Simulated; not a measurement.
# TiSe2 (model structure): what the settings do to the optical spectrum

Aim: to see which settings the spectrum of TiSe2 (model structure) depends on, and what each costs. The structure is a model built here, which may or may not match a known phase.

Calculated with an electronic-structure code; DFT, PBE, plane-wave PAW, default files, scalar-relativistic, independent-particle optical response without local fields.

### Step 1. The starting structure

The cell holds 6 atoms: 4 Se and 2 Ti. Cell: a = 3.536 Å, b = 3.536 Å, c = 42.258 Å, α = 90.0°, β = 90.0°, γ = 120.0°. A layer of TiSe2 put 3.1 Å above a layer of TiSe2 on their mean lattice constant, shifted by (0.000, 0.000) and turned by 180 degrees. Vacuum lies along c. The height across the vacuum is the one that the program set for its solve, not the one typed.

### Step 2. Relaxation

Spectra hang on bond lengths, so the cell is first brought to its minimum.

This step: DFT, PBE, plane-wave PAW, default files, scalar-relativistic, relaxation.

input.yaml reads:

```yaml
crystal:
  lattice:
    - [3.536, 0.0, 0.0]
    - [-1.768, 3.06226583, 0.0]
    - [0.0, 0.0, 25.2288832]
  atoms:
    - { symbol: Se, position: [0.0, 0.0, 0.43856248] }
    - { symbol: Se, position: [0.66666667, 0.33333333, 0.31709687] }
    - { symbol: Se, position: [0.0, 0.0, 0.68290313] }
    - { symbol: Se, position: [0.33333333, 0.66666667, 0.56143752] }
    - { symbol: Ti, position: [0.33333333, 0.66666667, 0.37782968] }
    - { symbol: Ti, position: [0.66666667, 0.33333333, 0.62217032] }
  periodic: [true, true, false]
kpoints:
  mp_grid: { grid: [9, 9, 1] }
scf:
  occupations: { method: fermi_dirac, width: 0.05 }
hamiltonian:
  xc: pbe
  pseudopotentials: { kind: paw }
  dispersion: d3bj
output:
  forces: true
  stress: true
relax:
  f_tol: 0.02
  max_steps: 50
  cell: {}
```

On the command line:

```console
$ dft run input.yaml --threads 4 --pin off --max-ram 8192MiB --backend cpu --events-out ev --progress --plain --runs-dir out
```

Numbers of over 12 decimals in the logs are rounded to 6 here.

The program printed:

```text
[...]
cell:  # Å, volume = 444.0914 Å³
    - [3.483514, 0.0, 0]
    - [-1.741757, 3.016812, 0]
    - [0, 0, 42.257767]
  atoms:
    - { symbol: Se, position: [2.8326268267233512e-18, 0, 0.263681] }
    - { symbol: Se, position: [0.666667, 0.333333, 0.189813] }
    - { symbol: Se, position: [-7.248347949829208e-19, 0, 0.407236] }
    - { symbol: Se, position: [0.333333, 0.666667, 0.333405] }
    - { symbol: Ti, position: [0.333333, 0.666667, 0.226796] }
    - { symbol: Ti, position: [0.666667, 0.333333, 0.370140] }
[key lines of the parts left out:]
SCF converged after 7 iterations
Free energy (F): -26884.518656 eV
Fermi energy:    -5.371551 eV
P = ½ c Tr σ = -0.0090 N/m
```

Elapsed: 59 s, on 4 threads of Intel Xeon Platinum 8175M at 2.50GHz (Skylake/Cascade Lake), shared host; peak memory 1 GiB; 3.3 min of CPU time.

With the open boundary the program solves in a cell lengthened to 42.3 Å along the normal; volumes below are of that cell.

The steps of the relaxation:

```
step  energy less that of the first step (eV)  largest force component (eV/Å)  volume (Å³)
   1                                   0.0000                          0.1122       457.57
   2                                  -0.0004                          0.3952       440.09
   3                                  -0.0284                          0.0668       445.66
   4                                  -0.0300                          0.0372       444.30
   5                                  -0.0302                          0.0136       444.09
  6*                                  -0.0298                          0.0136       444.09
```

Relaxation steps marked * repeat the geometry before them on a plane-wave basis chosen anew for their cell, so energy and pressure can jump there. Relaxation step 2 was tried and not accepted.

The run keeps the 6 symmetry operations that it works with, so distortions that break them were not tested.

```
cell as run  before  after  change
      a (Å)   3.536  3.484  -1.5 %
      b (Å)   3.536  3.484  -1.5 %
```

The atoms that moved most (Å, along periodic axes as changes of fractional coordinates times the final cell, across vacuum about the mean position):

```
atom     dx     dy      dz  length
 Se1  0.000  0.000   0.078   0.078
 Se4  0.000  0.000  -0.075   0.075
 Ti6  0.000  0.000  -0.055   0.055
 Ti5  0.000  0.000   0.052   0.052
 Se2  0.000  0.000   0.021   0.021
 Se3  0.000  0.000  -0.020   0.020
```

The relaxed structure:

```xyz
6
Lattice="3.4835 0.0000 0.0000 -1.7418 3.0168 0.0000 0.0000 0.0000 42.2578" Properties=species:S:1:pos:R:3
Se    0.0000    0.0000   11.1426
Se    1.7418    1.0056    8.0211
Se    0.0000    0.0000   17.2089
Se    0.0000    2.0112   14.0890
Ti    0.0000    2.0112    9.5839
Ti    1.7418    1.0056   15.6413
```

The relaxation ends with a largest force component of 0.014 eV/Å.

### Step 3. Spectrum

The spectrum is a sum over vertical transitions between filled and empty bands at the fixed density, so many empty bands are needed.

This step: DFT, PBE, plane-wave PAW, default files, scalar-relativistic, independent-particle optical response without local fields.

input.yaml reads:

```yaml
crystal:
  lattice:
    - [3.4835144184, 0.0, 0.0]
    - [-1.7417572092, 3.0168119808, 0.0]
    - [0.0, 0.0, 42.2577668147]
  atoms:
    - { symbol: Se, position: [0.0, 0.0, 0.2636810503] }
    - { symbol: Se, position: [0.6666666667, 0.3333333333, 0.1898125554] }
    - { symbol: Se, position: [0.0, 0.0, 0.4072361577] }
    - { symbol: Se, position: [0.3333333333, 0.6666666667, 0.333405415] }
    - { symbol: Ti, position: [0.3333333333, 0.6666666667, 0.2267955938] }
    - { symbol: Ti, position: [0.6666666667, 0.3333333333, 0.3701399658] }
  periodic: [true, true, false]
kpoints:
  mp_grid: { grid: [12, 12, 1] }
scf:
  occupations: { method: fermi_dirac, width: 0.1 }
hamiltonian:
  xc: pbe
  pseudopotentials: { kind: paw }
output:
  optics:
    e_range: [0, 12]
    de: 0.05
    sigma: 0.05
    drude_damping: 0.1
    nscf_kmesh: { grid: [18, 18, 1] }
    bands: { spectra_wanted_up_to: 12 }
```

The program printed:

```text
[...]
Crystal: 6 atoms, lattice volume = 444.091 Å³
Basis set: ecut = 420 eV, 8667 PW (Γ)
Bands: 53, of which v1, the nominal top of the filled ones, is band 44 counted from 1 (43 counted from 0)
[...]
k-points: 19 of 144 (time reversal used)
[...]
SCF 1 converged in 11 iterations: F = -26882.331590 eV  dr2 = 7.12e-12
[...]
SCF converged after 11 iterations
Free energy (F): -26882.331590 eV
[...]
Fermi energy:    -5.355440 eV
[...]
(head of the table of spectra)
# intraband_term = drude
# n_periodic_directions = 2
# eps1_interband_at_0(xx yy zz xy xz yz) = 26.111695 26.111695 9.449422 -0.000000 0.000000 -0.000000
# eps1_interband_at_0_completed(xx yy zz) = 26.127246 26.127246 9.464661
# k_sum = mesh_cells
# eps2_relative_error = 0.0016
# drude_weight_relative_error = 0.0028
# eps1_interband_at_0_relative_error = 0.0037
# f_sum_interband_n_eff(xx yy zz) = 37.691242 37.691242 38.712944
# f_sum_interband_n_eff_momentum_only(xx yy zz) = 33.306324 33.306324 34.310546
# fermi_ev = -5.342964
# fermi_mp_grid = 18 18 1
# fermi_mp_shift = 0 0 0
# occupation_method = fermi_dirac
# smearing_width_ev = 1e-1
# drude_damping_ev = 1e-1
# drude_plasma_energy_squared_ev2(xx yy zz xy xz yz) = 2.924333 2.924333 0.000000 0.000000 0.000000 0.000000
# drude_plasma_energy_ev(xx yy zz) = 1.710068 1.710068 0.000000
# f_sum_intraband_n_eff(xx yy zz) = 0.941856 0.941856 0.000000
# f_sum_n_eff(xx yy zz) = 38.633099 38.633099 38.712944 of n_electrons = 88.000000
```

Run time: 7.8 min. Hardware: 4 threads; peak memory 2.8 GiB; 23 min of CPU time.

Numbers from this step:

```
strongest absorbance peak                           : 1.115 eV
peak absorbance                                     : 27.91 %
bands summed                                        : 121
spectra valid up to                                 : 20.03 eV
program's estimate of the k-sum error in Im epsilon : 0.16 %
electrons in the f-sum                              : 38.63
```

The absorbance of the free sheet, E ∥ x or y has structure finer than the step of the table below, so its rows give means over 0.5 eV, whole bins alone (the curve runs from 0.3 to 12 eV). Peaks (eV: height): 1.10: 27.8, 2.60: 14.4, 3.80: 27.5, 4.75: 24.1, 5.50: 17.7, 7.90: 17.9, 9.85: 23.8.

The absorbance of the free sheet, E ∥ x or y by photon energy; means over each step:

photon energy (eV), absorbance of the free sheet, E ∥ x or y (%) and a bar from the least value:
```
      1.0       20.3 #########################
      1.5       12.0 ##########
      2.0        6.4 
      2.5       11.4 #########
      3.0       11.6 ##########
      3.5       20.1 #########################
      4.0       23.1 ##############################
      4.5       20.6 ##########################
      5.0       19.0 #######################
      5.5       15.3 ################
      6.0        9.5 ######
      6.5        7.5 ##
      7.0        6.3 
      7.5       12.5 ###########
      8.0       16.4 ##################
      8.5       20.0 #########################
      9.0       21.9 ############################
      9.5       23.0 ##############################
     10.0       21.9 ############################
     10.5       20.8 ##########################
     11.0       18.7 ######################
     11.5       17.0 ###################
```

### Step 4. Line width, 0.3 eV

The broadening is typed; it stands in for lifetimes and for the finite mesh, and it sets peak heights.

input.yaml: that of step 3 with these lines changed.

```diff
@@ -24,3 +24,3 @@
     de: 0.05
-    sigma: 0.05
+    sigma: 0.3
     drude_damping: 0.1
```

The program printed:

```text
[...]
Crystal: 6 atoms, lattice volume = 444.091 Å³
Basis set: ecut = 420 eV, 8667 PW (Γ)
Bands: 53, of which v1, the nominal top of the filled ones, is band 44 counted from 1 (43 counted from 0)
[...]
k-points: 19 of 144 (time reversal used)
[...]
SCF 1 converged in 11 iterations: F = -26882.331590 eV  dr2 = 7.12e-12
[...]
SCF converged after 11 iterations
Free energy (F): -26882.331590 eV
[...]
Fermi energy:    -5.355440 eV
[...]
(head of the table of spectra)
# intraband_term = drude
# n_periodic_directions = 2
[...]
# eps1_interband_at_0_completed(xx yy zz) = 14.873984 14.873984 4.696637
# k_sum = mesh_cells
# eps2_relative_error = 0.0017
# drude_weight_relative_error = 0.0103
# eps1_interband_at_0_relative_error = 0.0119
# f_sum_interband_n_eff(xx yy zz) = 38.031092 38.031092 39.040692
# f_sum_interband_n_eff_momentum_only(xx yy zz) = 33.529128 33.529128 34.512015
# fermi_ev = -5.342966
# fermi_mp_grid = 18 18 1
# fermi_mp_shift = 0 0 0
# occupation_method = fermi_dirac
# smearing_width_ev = 1e-1
# drude_damping_ev = 1e-1
[...]
# drude_plasma_energy_ev(xx yy zz) = 1.710127 1.710127 0.000000
# f_sum_intraband_n_eff(xx yy zz) = 0.941921 0.941921 0.000000
# f_sum_n_eff(xx yy zz) = 38.973013 38.973013 39.040692 of n_electrons = 88.000000
```

It took 5.3 min on 4 threads; peak memory 2.9 GiB.

Numbers from this step:

```
strongest absorbance peak                           : 3.819 eV
peak absorbance                                     : 24.09 %
bands summed                                        : 128
spectra valid up to                                 : 20.65 eV
program's estimate of the k-sum error in Im epsilon : 0.17 %
electrons in the f-sum                              : 38.97
```

The absorbance of the free sheet has structure finer than the step of the table below, so its rows give means over 0.5 eV, whole bins alone (the curve runs from 0.3 to 12 eV). Peaks (eV: height): base run 1.10: 27.8, 2.60: 14.4, 3.80: 27.5, 4.75: 24.1, 5.50: 17.7, 7.90: 17.9, 9.85: 23.8; line width, 0.3 eV 1.15: 21.3, 3.80: 24.1, 9.45: 23.1.

The runs together. Table of absorbance of the free sheet by photon energy; means over each step:

```
photon energy (eV)  base run (%)  line width, 0.3 eV (%)
               1.0          20.3                    17.6
               1.5          12.0                    14.6
               2.0          6.38                    7.47
               2.5          11.4                    10.6
               3.0          11.6                    12.7
               3.5          20.1                    19.9
               4.0          23.1                    22.7
               4.5          20.6                    20.9
               5.0          19.0                    19.2
               5.5          15.3                    14.9
               6.0          9.53                    10.2
               6.5          7.46                    7.50
               7.0          6.34                    7.00
               7.5          12.5                    12.4
               8.0          16.4                    16.6
               8.5          20.0                    19.5
               9.0          21.9                    22.0
               9.5          23.0                    23.0
              10.0          21.9                    21.9
              10.5          20.8                    20.5
              11.0          18.7                    18.8
              11.5          17.0                    17.1
```

The strongest peak, at 1.12 eV before, now lies at 3.82 eV (another peak of like height takes the lead), in 68 % of the base run's time.

### Step 5. Another setting tried

In this try the input is made faulty on purpose, to show what that does.

input.yaml: that of step 4 with these lines changed.

```diff
@@ -17,2 +17,3 @@
   occupations: { method: fermi_dirac, width: 0.1 }
+  max_iter: 60
 hamiltonian:
@@ -24,5 +25,6 @@
     de: 0.05
-    sigma: 0.3
+    sigma: 0.05
     drude_damping: 0.1
-    nscf_kmesh: { grid: [18, 18, 1] }
+    nscf_kmesh: { grid: [1, 1, 1] }
     bands: { spectra_wanted_up_to: 12 }
+    kdotp_interpolation: "off"
```

The program printed:

```text
[...]
Crystal: 6 atoms, lattice volume = 444.091 Å³
Basis set: ecut = 420 eV, 8667 PW (Γ)
Bands: 53, of which v1, the nominal top of the filled ones, is band 44 counted from 1 (43 counted from 0)
Symmetry: 6 space group operations
[...]
k-points: 19 of 144 (time reversal used)
[...]
SCF iter   1: F=—  HF=-26882.343819 eV  |F-HF|=—  |Δ(HF+E_count)|=         —  Δρ=1.24e-3  dr2=5.44e-2  ethr=1.77e-3  ⟨swp⟩=11.3  Hψ=4724  notcnv=0
[...]
SCF iter  11: F=-26882.331590 eV  HF=-26882.331590 eV  |F-HF|=1.75e-10  |Δ(HF+E_count)|=  6.55e-11  Δρ=3.12e-8  dr2=7.12e-12  ethr=1.00e-12  ⟨swp⟩=6.7  Hψ=3171  notcnv=0
SCF 1 converged in 11 iterations: F = -26882.331590 eV  dr2 = 7.12e-12
[...]
NSCF: frozen V_eff on 1 k-points
WARN: output.optics: on 3 of the rows wanted, those up to 12.000 eV, the interband eps1 + i eps2 is not bounded in the bands left out, and is left empty along some axis. In full: what the bands over the 121 summed would add to the interband eps1 and eps2 is held between a lower and an upper bound (15 Lanczos steps). eps1_interband and eps2_interband are given on every row as the summed bands alone make them. Along an axis, on a row where the two bounds hold the interband eps1 + i eps2 to 0.5 % of its modulus, its cells (eps1_interband_completed, eps2_interband_completed) are given (a cell that is left empty reads nan in the table and null in the record). [rest of the remark cut]
SCF converged after 11 iterations
Free energy (F): -26882.331590 eV
[...]
Internal energy: -26882.276141 eV  (E = F + TS)
E sigma→0 (E₀):  -26882.303866 eV
Entropy (-TS):   -0.055449 eV (-9.242 meV/atom)
Fermi energy:    -5.355440 eV
[...]
--- Band table (eV; the first three rows and the last of 19) ---
  k-point 0: bands = [... 40 lower, -4.8053, -4.8053, -4.7755, -4.7755, -4.7679, -4.7679, -4.6753, -4.6753, ... 5 higher]
  k-point 1: bands = [... 40 lower, -5.6923, -5.5955, -5.3443, -5.2635, -4.6929, -4.6329, -4.2829, -4.2243, ... 5 higher]
  k-point 2: bands = [... 40 lower, -6.5410, -5.9017, -5.8403, -5.7400, -4.8125, -4.7678, -3.9767, -3.9392, ... 5 higher]
  k-point 18: bands = [... 40 lower, -7.7512, -7.6210, -7.5184, -7.4266, -4.0345, -4.0246, -3.9025, -3.8096, ... 5 higher]
  the weakly bound empty levels are not read free of the cell's end (no_gap_told)
```

Wall time 18 s (4 threads); peak memory 1.1 GiB; 66 s of CPU time.

The run finished. A setting was moved off its sound value on purpose, so it serves as a test and not as the result.

The fault put into the input: one k-point with the interpolation off (output.optics.kdotp_interpolation = "off" and output.optics.nscf_kmesh.grid = [1, 1, 1]).

The cure is to go back to the base run's input.

### Step 6. Sum at the mesh points, 16×16×1

How good is the plain sum over mesh points?

input.yaml: that of step 5 with these lines changed.

```diff
@@ -17,3 +17,2 @@
   occupations: { method: fermi_dirac, width: 0.1 }
-  max_iter: 60
 hamiltonian:
@@ -27,4 +26,4 @@
     drude_damping: 0.1
-    nscf_kmesh: { grid: [1, 1, 1] }
+    nscf_kmesh: { grid: [16, 16, 1] }
+    kdotp_interpolation: "off"
     bands: { spectra_wanted_up_to: 12 }
-    kdotp_interpolation: "off"
```

The program printed:

```text
[...]
Crystal: 6 atoms, lattice volume = 444.091 Å³
Basis set: ecut = 420 eV, 8667 PW (Γ)
Bands: 53, of which v1, the nominal top of the filled ones, is band 44 counted from 1 (43 counted from 0)
[...]
k-points: 19 of 144 (time reversal used)
[...]
SCF 1 converged in 11 iterations: F = -26882.331590 eV  dr2 = 7.12e-12
[...]
SCF converged after 11 iterations
Free energy (F): -26882.331590 eV
[...]
Fermi energy:    -5.355440 eV
[...]
(head of the table of spectra)
# intraband_term = drude
# n_periodic_directions = 2
[...]
# eps1_interband_at_0_completed(xx yy zz) = 24.966995 24.966995 9.540864
# k_sum = mesh_points (output.optics.kdotp_interpolation: off)
# f_sum_interband_n_eff(xx yy zz) = 37.668378 37.668378 38.699497
# f_sum_interband_n_eff_momentum_only(xx yy zz) = 33.304790 33.304790 34.308644
# fermi_ev = -5.343534
# fermi_mp_grid = 16 16 1
# fermi_mp_shift = 0 0 0
# occupation_method = fermi_dirac
# smearing_width_ev = 1e-1
# intraband_participation_number = 17.330635 of 256 mesh points
# intraband_mesh_spread = 0.752865
# drude_damping_ev = 1e-1
[...]
# drude_plasma_energy_ev(xx yy zz) = 1.771390 1.771390 0.000000
# intraband_mesh_error_estimate(xx yy zz lowest highest) = +0.109489 +0.109489 none +0.109489 +0.109489
# f_sum_intraband_n_eff(xx yy zz) = 1.010616 1.010616 0.000000
# f_sum_n_eff(xx yy zz) = 38.678994 38.678994 38.699497 of n_electrons = 88.000000
```

Elapsed: 2.1 min, on 4 threads; peak memory 2.5 GiB; 8.2 min of CPU time.

Numbers from this step:

```
bands summed           : 121
spectra valid up to    : 20.13 eV
electrons in the f-sum : 38.68
```

The sum runs over mesh points 0.13 Å⁻¹ apart with no interpolation, so peaks are partly noise of the mesh, and the Drude plasma energy, a sum over the Fermi surface, isn't converged.

The absorbance of the free sheet has structure finer than the step of the table below, so its rows give means over 0.5 eV, whole bins alone (the curve runs from 0.3 to 12 eV). Peaks (eV: height): base run 1.10: 27.8, 2.60: 14.4, 3.80: 27.5, 4.75: 24.1, 5.50: 17.7, 7.90: 17.9, 9.85: 23.8; sum at the mesh points, 16×16×1 1.00: 25.8, 3.90: 27.4, 4.55: 25.2, 8.75: 24.5, 9.20: 25.6, 9.45: 26.8, 9.80: 25.0.

The runs together. The absorbance of the free sheet by photon energy; means over each step:

```
photon energy (eV)  base run (%)  sum at the mesh points, 16×16×1 (%)
               1.0          20.3                                 20.9
               1.5          12.0                                 12.9
               2.0          6.38                                 5.26
               2.5          11.4                                 11.6
               3.0          11.6                                 11.6
               3.5          20.1                                 20.3
               4.0          23.1                                 22.9
               4.5          20.6                                 20.8
               5.0          19.0                                 18.7
               5.5          15.3                                 15.2
               6.0          9.53                                 9.54
               6.5          7.46                                 7.29
               7.0          6.34                                 6.52
               7.5          12.5                                 12.4
               8.0          16.4                                 16.7
               8.5          20.0                                 19.7
               9.0          21.9                                 22.2
               9.5          23.0                                 22.4
              10.0          21.9                                 22.0
              10.5          20.8                                 21.0
              11.0          18.7                                 18.2
              11.5          17.0                                 17.3
```

[end of part 1 of 2]

[Logs are printed without paths, hosts, clocks, repeated set-up lines and the standing remarks that a program may print on its own settings, such as how far it seeks lower states.]

[Hosts, paths, dates, database ids (printed as entryN), source tags and the programs' standing remarks are cut or masked in the printed files.]
